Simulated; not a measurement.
## MgF2: valence-band photoemission

Wanted: projected DOS of MgF2, weighted into photoemission and X-ray emission spectra, at several levels of theory.

Program: an electronic-structure code. Level of theory: DFT, PBE, plane-wave PAW, default files, scalar-relativistic, in the first sound run; inputs show where later runs differ. Results are calculated unless marked as measured.

This is a report of a sequence of runs, with most program output left out.

## (1) Starting point

Symmetry: P4_2/mnm, No. 136, tetragonal system. The conventional cell has a = 4.625 Å, b = 4.625 Å, c = 3.052 Å, α = 90.00°, β = 90.00°, γ = 90.00°. Nearest to Mg lie 6 F at 1.98 to 2.00 Å. F has 3 Mg at 1.98 to 2.00 Å nearest. Farther neighbours and most contacts between anions are not listed.

## (2) Self-consistent run, DOS and bands

The base run gives the projected DOS, from which the spectra are built. The DOS is taken on a denser mesh than the density.

The input, input.yaml:

```yaml
crystal:
  lattice:
    - [4.625, 0.0, 0.0]
    - [0.0, 4.625, 0.0]
    - [0.0, 0.0, 3.052]
  atoms:
    - { symbol: Mg, position: [0.5, 0.5, 0.5] }
    - { symbol: Mg, position: [0.0, 0.0, 0.0] }
    - { symbol: F, position: [0.803, 0.197, 0.5] }
    - { symbol: F, position: [0.697, 0.697, 0.0] }
    - { symbol: F, position: [0.197, 0.803, 0.5] }
    - { symbol: F, position: [0.303, 0.303, 0.0] }
kpoints:
  mp_grid: { grid: [6, 6, 8] }
  band_path:
    path:
      - [[0.0, 0.0, 0.0], [0.0, 0.5, 0.0], [0.5, 0.5, 0.0], [0.0, 0.0, 0.0], [0.0, 0.0, 0.5], [0.0, 0.5, 0.5], [0.5, 0.5, 0.5], [0.0, 0.0, 0.5]]
      - [[0.0, 0.5, 0.0], [0.0, 0.5, 0.5]]
      - [[0.5, 0.5, 0.0], [0.5, 0.5, 0.5]]
    npoints: 10
scf:
  occupations: { method: fermi_dirac, width: 0.02 }
  n_extra_bands: 16
hamiltonian:
  xc: pbe
  pseudopotentials: { kind: paw }
output:
  forces: true
  stress: true
  dos:
    projected: true
    de: 0.05
    e_range: [-30, 12]
    nscf_kmesh: { grid: [10, 10, 14] }
  fatbands: true
  write_density: true
  write_potential: true
  elf: true
  volumetric_format: npy
```

The run is started by

```console
$ dft run input.yaml --threads 2 --pin off --max-ram 4096MiB --backend cpu --events-out ev --progress --plain --runs-dir out
```

The job ended after 5.8 s (2 threads of AMD EPYC 9R45, shared host; peak memory 0.54 GiB; 11 s of CPU time).

This step gave:

```
free energy                                    : -7091.0700 eV
Fermi energy                                   : 6.009 eV
symmetry operations                            : 16
pressure                                       : 4.550 GPa
gap on the k-mesh                              : 7.134 eV
zero of energy                                 : valence-band maximum
share of occupied states in no projected shell : 0.0057 of the occupied states in the window
gap on the path                                : 7.134 eV
least direct gap on the path                   : 7.134 eV
valence top on path                            : 0 eV
```

The electronic bands at the labelled points (eV, zero at the valence-band maximum; v1 is the highest filled band, c1 the lowest empty one):

```csv
point,v4,v3,v2,v1
Γ,-0.72,-0.32,-0.32,0.00
halfway,-0.82,-0.80,-0.36,-0.15
X,-0.97,-0.97,-0.38,-0.38
halfway,-1.06,-1.06,-0.52,-0.52
M,-0.94,-0.94,-0.77,-0.77
halfway,-1.06,-0.88,-0.49,-0.27
Γ,-0.72,-0.32,-0.32,0.00
halfway,-1.60,-0.52,-0.52,-0.30
Z,-1.15,-1.15,-0.85,-0.85
halfway,-0.94,-0.94,-0.77,-0.77
R,-0.73,-0.73,-0.66,-0.66
halfway,-0.71,-0.71,-0.57,-0.57
A,-0.61,-0.61,-0.48,-0.48
halfway,-0.87,-0.76,-0.70,-0.69
Z,-1.15,-1.15,-0.85,-0.85
jump to X,-0.97,-0.97,-0.38,-0.38
halfway,-0.92,-0.92,-0.47,-0.47
R,-0.73,-0.73,-0.66,-0.66
jump to M,-0.94,-0.94,-0.77,-0.77
halfway,-0.69,-0.69,-0.62,-0.62
A,-0.61,-0.61,-0.48,-0.48
```

Of the projections kept (Mg s, F p, not projected), the largest for each band there; the rest of the weight can lie on other orbitals:

```csv
point,v4,v3,v2,v1
Γ,F p 1.00,F p 1.00,F p 1.00,F p 1.00
X,F p 0.99,F p 0.99,F p 0.99,F p 0.99
M,F p 0.99,F p 0.99,F p 0.99,F p 0.99
Γ,F p 1.00,F p 1.00,F p 1.00,F p 1.00
Z,F p 0.99,F p 0.99,F p 0.99,F p 0.99
R,F p 0.99,F p 0.99,F p 1.00,F p 1.00
```

The DOS has structure finer than the step of the table below, so its rows give means over 1 eV, whole bins alone (the curve runs from -22.2 to 15.5 eV). Peaks (eV: height): total -20.1: 12.0, -19.9: 33.3, -1.3: 15.1, -0.7: 12.8; F 2p -3.3: 5.03, -1.3: 14.9, -0.7: 12.7; Mg 3s -20.3: 0.644, -3.4: 0.387, 11.3: 0.615, 13.8: 0.574; Mg 3p* 13.9: 2.18, 15.3: 3.21; F 2s -20.1: 11.5, -19.9: 33.1.

* holds the states left over by the projection beside any projected weight of its own. DOS against E, zero at the valence-band maximum; means over each step; values in states/eV/cell:

```csv
E (eV),total,F 2p,Mg 3s,Mg 3p*,F 2s
-21,0.345,2.5e-4,0.0692,9.1e-5,0.276
-20,7.65,0.00981,0.268,0.00411,7.36
-19,0,0,0,0,0
-18,0,0,0,0,0
-17,0,0,0,0,0
-16,0,0,0,0,0
-15,0,0,0,0,0
-14,0,0,0,0,0
-13,0,0,0,0,0
-12,0,0,0,0,0
-11,0,0,0,0,0
-10,0,0,0,0,0
-9,0,0,0,0,0
-8,0,0,0,0,0
-7,0,0,0,0,0
-6,0,0,0,0,0
-5,0,0,0,0,0
-4,0.742,0.672,0.0607,0.00491,0.00421
-3,4.77,4.50,0.196,0.0481,0.0248
-2,6.40,6.23,0.0790,0.0630,0.0202
-1,10.1,10.0,0.0154,0.0641,0.00615
0,1.98,1.97,4.1e-4,0.00646,5.7e-4
1,0,0,0,0,0
2,0,0,0,0,0
3,0,0,0,0,0
4,0,0,0,0,0
5,0,0,0,0,0
6,0,0,0,0,0
7,0.0207,3.9e-4,0.0154,1.5e-4,0.00473
8,0.200,0.0108,0.148,0.00280,0.0385
9,0.390,0.0316,0.288,0.0143,0.0566
10,0.619,0.0537,0.444,0.0601,0.0612
11,0.927,0.0698,0.586,0.218,0.0530
12,1.40,0.0662,0.557,0.744,0.0322
13,1.74,0.0449,0.337,1.34,0.0157
14,2.29,0.0644,0.437,1.78,0.0130
15,2.22,0.0383,0.139,2.04,0.00465
```

Sums over each group's atoms; a table of it gives point samples, which can step over narrow peaks. DOS of the group against E, zero at the valence-band maximum; values in states/eV:

```csv
E (eV),F3: F 2p,Mg1: Mg 3s,F3: F 2s
-21,0,0,0
-20,0.0208,0.215,16.6
-19,0,0,0
-18,0,0,0
-17,0,0,0
-16,0,0,0
-15,0,0,0
-14,0,0,0
-13,0,0,0
-12,0,0,0
-11,0,0,0
-10,0,0,0
-9,0,0,0
-8,0,0,0
-7,0,0,0
-6,0,0,0
-5,0,0,0
-4,0.263,0.0305,0.00191
-3,3.71,0.137,0.0198
-2,6.20,0.0853,0.0224
-1,6.54,0.0123,0.00553
0,0.368,2.3e-5,7.6e-5
1,0,0,0
2,0,0,0
3,0,0,0
4,0,0,0
5,0,0,0
6,0,0,0
7,0,1.5e-5,0
8,0.0104,0.147,0.0390
9,0.0316,0.287,0.0571
10,0.0539,0.445,0.0618
11,0.0716,0.600,0.0546
12,0.0670,0.567,0.0321
13,0.0452,0.339,0.0154
14,0.0710,0.493,0.0140
15,0.0348,0.121,0.00394
```

Simulated valence spectra by photon energy, shown to 13 eV, since a deeper line would dwarf them at some energies; the 100 % can be that line's tail at the edge; this run's widths, added to any smearing of the DOS itself: Gaussian 0.35 eV, Lorentzian 0.2 eV plus 0.03 an eV of depth. Table of intensity by binding energy, zero at the valence-band maximum; values in % of the maximum within 13 eV:

```csv
binding energy (eV),21.2 eV,60 eV,1486.7 eV,8047.8 eV,9251.7 eV
-1.0,1.91,1.92,2.40,4.38,4.34
-0.5,3.74,3.75,4.23,6.03,5.84
0.0,16.2,16.2,16.4,15.6,14.5
0.5,83.3,83.3,81.8,66.5,60.0
1.0,84.4,84.4,83.9,73.2,66.8
1.5,89.9,89.9,90.9,87.3,80.9
2.0,63.9,63.9,68.6,85.8,82.3
2.5,51.8,51.8,57.9,84.0,81.8
3.0,43.0,43.0,50.8,88.0,87.1
3.5,31.1,31.1,39.9,84.3,84.6
4.0,8.34,8.34,11.3,25.8,26.0
4.5,2.55,2.57,3.90,10.0,10.2
5.0,1.40,1.42,2.54,7.61,7.73
5.5,0.928,0.947,2.05,6.96,7.11
6.0,0.672,0.694,1.82,6.85,7.02
6.5,0.514,0.537,1.72,6.99,7.17
7.0,0.408,0.433,1.69,7.28,7.49
7.5,0.332,0.359,1.71,7.69,7.92
8.0,0.277,0.306,1.76,8.20,8.45
8.5,0.234,0.266,1.84,8.82,9.10
9.0,0.201,0.236,1.95,9.56,9.86
9.5,0.174,0.213,2.09,10.4,10.7
10.0,0.153,0.195,2.26,11.4,11.8
10.5,0.135,0.182,2.47,12.6,13.0
11.0,0.120,0.173,2.72,14.0,14.4
11.5,-,0.167,3.01,15.6,16.1
12.0,-,0.164,3.38,17.6,18.2
12.5,-,0.164,3.81,20.0,20.7
```

Maxima picked by a test of local sharpness, so broad peaks and shoulders can be missing; peaks within 0.45 eV of a curve's cut are left out. Valence peaks, by row:

```csv
photon energy (eV),binding energy (eV),height (% of the maximum within 13 eV),main shell,its share (%)
21.2,1.321,100,F 2p,99.95
21.2,0.6714,91.93,F 2p,99.98
60,19.97,21.22,F 2s,99
60,1.321,100,F 2p,99.9
60,0.6714,91.91,F 2p,99.94
1487,19.97,1045,F 2s,99.57
1487,1.321,100,F 2p,96.4
1487,0.6714,90.43,F 2p,98.03
8048,19.97,5581,F 2s,99.45
8048,3.271,100,Mg 3s,41.37
8048,2.171,86.84,F 2p,47.68
8048,1.321,90.25,F 2p,77.62
8048,0.6714,74.18,F 2p,86.84
9252,19.97,5768,F 2s,99.44
9252,3.271,100,Mg 3s,43.53
9252,2.221,83.94,F 2p,42.66
9252,1.371,83.04,F 2p,73.42
9252,0.6714,67.05,F 2p,84.9
```

The intensity has structure finer than the step of the table below, so its rows give means over 1 eV, whole bins alone (the curve runs from -22.2 to 1.40 eV). Peaks (eV: height): Mg L2,3 -20.3: 97.0, -3.3: 99.2; F K -1.3: 99.9; F K, E along x -0.6: 108; F K, E along y -0.6: 108; F K, E along z -1.4: 119.

Shapes are the site's partial DOS without matrix elements, which overweights lines from ligand s bands. Intensity against emission energy less the core level's binding energy, zero at the valence-band maximum; means over each step; values in % of the unpolarised maximum:

```csv
emission energy less the core level's binding energy (eV),"Mg L2,3",F K,"F K, E along x","F K, E along y","F K, E along z"
-21,40.4,0.0500,0.0537,0.0537,0.0426
-20,68.6,0.0897,0.101,0.101,0.0674
-19,10.3,0.0525,0.0555,0.0555,0.0464
-18,2.73,0.0452,0.0455,0.0455,0.0445
-17,1.28,0.0488,0.0487,0.0487,0.0491
-16,0.750,0.0551,0.0547,0.0547,0.0559
-15,0.497,0.0635,0.0629,0.0629,0.0646
-14,0.358,0.0742,0.0735,0.0735,0.0757
-13,0.274,0.0882,0.0873,0.0873,0.0900
-12,0.222,0.107,0.106,0.106,0.109
-11,0.189,0.132,0.131,0.131,0.135
-10,0.170,0.168,0.166,0.166,0.171
-9,0.165,0.221,0.219,0.219,0.225
-8,0.177,0.305,0.302,0.302,0.310
-7,0.219,0.452,0.450,0.450,0.456
-6,0.343,0.755,0.759,0.759,0.748
-5,0.931,1.68,1.75,1.75,1.54
-4,30.5,12.7,14.5,14.5,8.90
-3,71.5,45.1,43.8,43.8,47.6
-2,32.3,70.2,58.6,58.6,93.2
-1,7.48,93.6,96.1,96.1,88.5
0,0.684,29.9,38.5,38.5,12.8
```

Shapes are the site's partial DOS without matrix elements, which overweights lines from ligand s bands. Emission peaks, by row:

```csv
line,energy (eV),height (%)
"Mg L2,3",-20.32,97.25
"Mg L2,3",-3.321,100
F K,-1.271,100
"F K, E along x",-0.6214,108.7
"F K, E along y",-0.6214,108.7
"F K, E along z",-1.371,119
```

Electrostatic potential energy in the ab plane at fractional z = 0.000, with atoms of Mg and F within 0.2 Å of it. With pseudopotentials it is smooth inside the atoms' cores, unlike the true potential.

Ten even steps from '0' (-52 eV) to '9' (11 eV), each cell a mean:
```
01689999999850
46899999998875
88999999744788
99999999522489
99999999522499
99999999755799
99999999999999
99986799999999
99842379999999
99722269999999
88842489999998
67887899999986
13789999999861
01689999999840
```
Columns run along a (4.6 Å; values clipped at the 3rd and 97th percentile), rows up along b (4.6 Å). Atoms in or near the plane, at fractional coordinates: Mg at (0.00, 0.00), F at (0.70, 0.70), F at (0.30, 0.30).

Valence density in the ab plane at fractional z = 0.000, with atoms of Mg and F within 0.2 Å of it. It is the smooth field of the valence electrons, not physical close to the nuclei.

Ten steps, logarithmic in the rise over the least value, from '_' (0 e/Å³) to '@' (26 e/Å³), each cell a mean:
```
@@**::________________..==%%
++--____________..::::::::==
______________..--++++==::..
______________::++##%%++::__
______________::++####++::__
______________..--++++--..__
______......____..::::..____
____..--==--::______________
__..--**##**--..____________
__..==##%%##==..____________
__..--**##**--..____________
--..::--==--..____________::
##++........____________--**
@@##--__________________++@@
```
Columns run along a (4.6 Å), rows up along b (4.6 Å). Atoms in or near the plane, at fractional coordinates: Mg at (0.00, 0.00), F at (0.70, 0.70), F at (0.30, 0.30).

ELF in the ab plane at fractional z = 0.000, with atoms of Mg and F within 0.2 Å of it. It is the smooth field of the valence electrons, not physical close to the nuclei.

Values, 14 rows by 14 columns, each cell a mean:
```
0.33 0.38 0.15 0.01 0.02 0.01 0.01 0.06 0.20 0.31 0.26 0.08 0.23 0.38
0.31 0.20 0.04 0.02 0.02 0.01 0.04 0.30 0.57 0.70 0.70 0.42 0.13 0.23
0.05 0.02 0.02 0.02 0.02 0.02 0.12 0.55 0.77 0.80 0.80 0.77 0.42 0.08
0.02 0.02 0.02 0.02 0.01 0.03 0.20 0.67 0.79 0.63 0.60 0.80 0.70 0.26
0.03 0.01 0.01 0.01 0.02 0.03 0.17 0.64 0.78 0.64 0.63 0.80 0.70 0.31
0.02 0.01 0.03 0.07 0.09 0.07 0.07 0.40 0.72 0.78 0.79 0.77 0.57 0.20
0.01 0.06 0.22 0.42 0.48 0.35 0.12 0.11 0.40 0.64 0.67 0.55 0.30 0.06
0.04 0.28 0.60 0.77 0.79 0.74 0.51 0.12 0.07 0.17 0.20 0.12 0.04 0.01
0.08 0.45 0.75 0.78 0.69 0.75 0.74 0.35 0.07 0.03 0.03 0.02 0.01 0.01
0.09 0.50 0.79 0.72 0.49 0.69 0.79 0.48 0.09 0.02 0.01 0.02 0.02 0.02
0.04 0.31 0.73 0.79 0.72 0.78 0.77 0.42 0.07 0.01 0.02 0.02 0.02 0.01
0.18 0.11 0.34 0.73 0.79 0.75 0.60 0.22 0.03 0.01 0.02 0.02 0.04 0.15
0.37 0.30 0.11 0.31 0.50 0.45 0.28 0.06 0.01 0.01 0.02 0.02 0.20 0.38
0.24 0.37 0.18 0.04 0.09 0.08 0.04 0.01 0.02 0.03 0.02 0.05 0.31 0.33
```
Columns run along a (4.6 Å), rows up along b (4.6 Å). Atoms in or near the plane, at fractional coordinates: Mg at (0.00, 0.00), F at (0.70, 0.70), F at (0.30, 0.30).

Recipe: projected DOS times atomic cross section and asymmetry factor (linear light, 0° from the polarisation), occupied states only, Fermi edge at 300 K, a Lorentzian width of 0.2 eV growing by 0.03 eV per eV of binding energy, and a resolution of 0.35 eV. Curves are cut 10 eV under the photon energy, above any shell that the free atom's threshold puts out of reach, or at the lower edge of the window: 11.2 eV at 21.2 eV, 22.2 eV at 60 eV, 22.2 eV at 1486.7 eV, 22.2 eV at 8047.8 eV and 22.2 eV at 9251.7 eV. A star in tables and legends marks shells that hold the states left over by the projection (0.6 % of the filled ones), a stand-in for orbitals that the files don't project on. Matrix elements of the solid and inelastic losses aren't modelled, nor non-dipole terms, which matter above 3 keV.

Share of each shell in the spectrum's area (%), by photon energy:

```csv
shell,21.2 eV,60 eV,1486.7 eV,8047.8 eV,9251.7 eV
F 2s,0.0,11.7,86.3,96.6,96.8
F 2p,99.8,88.1,12.7,1.9,1.7
```

At this lattice the functional leaves a pressure of 4.5 GPa, which widens the bands against the functional's own equilibrium.

## (3) With r²SCAN

This step: DFT, r2SCAN, plane-wave PAW, default files, scalar-relativistic.

The run is repeated with r²SCAN on the same cell, to see how much the levels hang on the functional.

Changes to input.yaml since step 2:

```diff
@@ -24,3 +24,3 @@
 hamiltonian:
-  xc: pbe
+  xc: r2scan
   pseudopotentials: { kind: paw }
@@ -35,5 +35 @@
   fatbands: true
-  write_density: true
-  write_potential: true
-  elf: true
-  volumetric_format: npy
```

The job ended after 9.9 s (2 threads; peak memory 0.63 GiB).

Numbers from this step:

```
free energy                                    : -7103.2467 eV
Fermi energy                                   : 5.801 eV
pressure                                       : -0.3513 GPa
gap on the k-mesh                              : 8.046 eV
share of occupied states in no projected shell : 0.0054 of the occupied states in the window
gap on the path                                : 8.046 eV
least direct gap on the path                   : 8.046 eV
```

Electronic bands along the path, in eV, zero at the valence-band maximum; v1 is the highest filled band, c1 the lowest empty one:

```csv
point,v4,v3,v2,v1
Γ,-0.71,-0.31,-0.31,0.00
halfway,-0.81,-0.79,-0.36,-0.14
X,-0.97,-0.97,-0.38,-0.38
halfway,-1.06,-1.06,-0.52,-0.52
M,-0.93,-0.93,-0.78,-0.78
halfway,-1.05,-0.87,-0.49,-0.27
Γ,-0.71,-0.31,-0.31,0.00
halfway,-1.59,-0.52,-0.52,-0.31
Z,-1.15,-1.15,-0.86,-0.86
halfway,-0.94,-0.94,-0.77,-0.77
R,-0.73,-0.73,-0.67,-0.67
halfway,-0.72,-0.72,-0.57,-0.57
A,-0.62,-0.62,-0.48,-0.48
halfway,-0.88,-0.76,-0.70,-0.70
Z,-1.15,-1.15,-0.86,-0.86
jump to X,-0.97,-0.97,-0.38,-0.38
halfway,-0.91,-0.91,-0.48,-0.48
R,-0.73,-0.73,-0.67,-0.67
jump to M,-0.93,-0.93,-0.78,-0.78
halfway,-0.70,-0.70,-0.62,-0.62
A,-0.62,-0.62,-0.48,-0.48
```

Of the projections kept (Mg s, F p, not projected), the largest for each band there; the rest of the weight can lie on other orbitals:

```csv
point,v4,v3,v2,v1
Γ,F p 1.00,F p 1.00,F p 1.00,F p 1.00
X,F p 0.99,F p 0.99,F p 1.00,F p 1.00
M,F p 0.99,F p 0.99,F p 0.99,F p 0.99
Γ,F p 1.00,F p 1.00,F p 1.00,F p 1.00
Z,F p 0.99,F p 0.99,F p 0.99,F p 0.99
R,F p 0.99,F p 0.99,F p 1.00,F p 1.00
```

The DOS has structure finer than the step of the table below, so its rows give means over 2 eV, whole bins alone (the curve runs from -23.3 to 16.0 eV). Peaks (eV: height): total -21.2: 11.5, -21.0: 32.8, -1.2: 15.8, -0.5: 13.2; F 2p -3.3: 5.25, -1.2: 15.6, -0.5: 13.1; Mg 3s -21.3: 0.657, -3.3: 0.359, 12.1: 0.557, 14.9: 0.533; Mg 3p* 14.0: 1.44, 15.0: 2.24; F 2s -21.2: 11.0, -21.0: 32.6.

* holds the states left over by the projection beside any projected weight of its own. DOS against E, zero at the valence-band maximum; means over each step; values in states/eV/cell:

```csv
E (eV),total,F 2p,Mg 3s,Mg 3p*,F 2s
-22,3.20,0.00391,0.161,0.00190,3.03
-20,0.805,6.2e-4,0.00189,3.5e-4,0.800
-18,0,0,0,0,0
-16,0,0,0,0,0
-14,0,0,0,0,0
-12,0,0,0,0,0
-10,0,0,0,0,0
-8,0,0,0,0,0
-6,0,0,0,0,0
-4,1.50,1.39,0.0912,0.0110,0.00832
-2,7.16,7.01,0.0693,0.0626,0.0152
0,3.35,3.33,0.00217,0.0147,0.00110
2,0,0,0,0,0
4,0,0,0,0,0
6,0,0,0,0,0
8,0.0578,0.00198,0.0433,7.8e-4,0.0117
10,0.400,0.0290,0.295,0.0232,0.0528
12,0.919,0.0566,0.523,0.293,0.0455
14,1.75,0.0468,0.400,1.28,0.0185
```

The two runs compared:

```csv
quantity,this run,base run,difference
gap on the path (eV),8.0458,7.1344,0.911
least direct gap on the path (eV),8.0458,7.1344,0.911
gap on the k-mesh (eV),8.0458,7.1344,0.911
```

One result that differs is the gap on the path, 8.05 eV against 7.13 eV.

At this level the gap is 8.05 eV on the path.

(Part 1 of 2 ends here.)

[Logs are printed without paths, hosts, clocks, repeated set-up lines and the standing remarks that a program may print on its own settings, such as how far it seeks lower states.]

[Hosts, paths, dates, database ids (printed as entryN), source tags and the programs' standing remarks are cut or masked in the printed files.]

[Maps of the electrostatic potential energy from the program leave out the sawtooth potential of an applied field or a dipole correction, so their vacuum need not be flat; work functions include it.]

[Peak lists hold at most the 14 tallest peaks of each spectrum; further lines can be left out.]
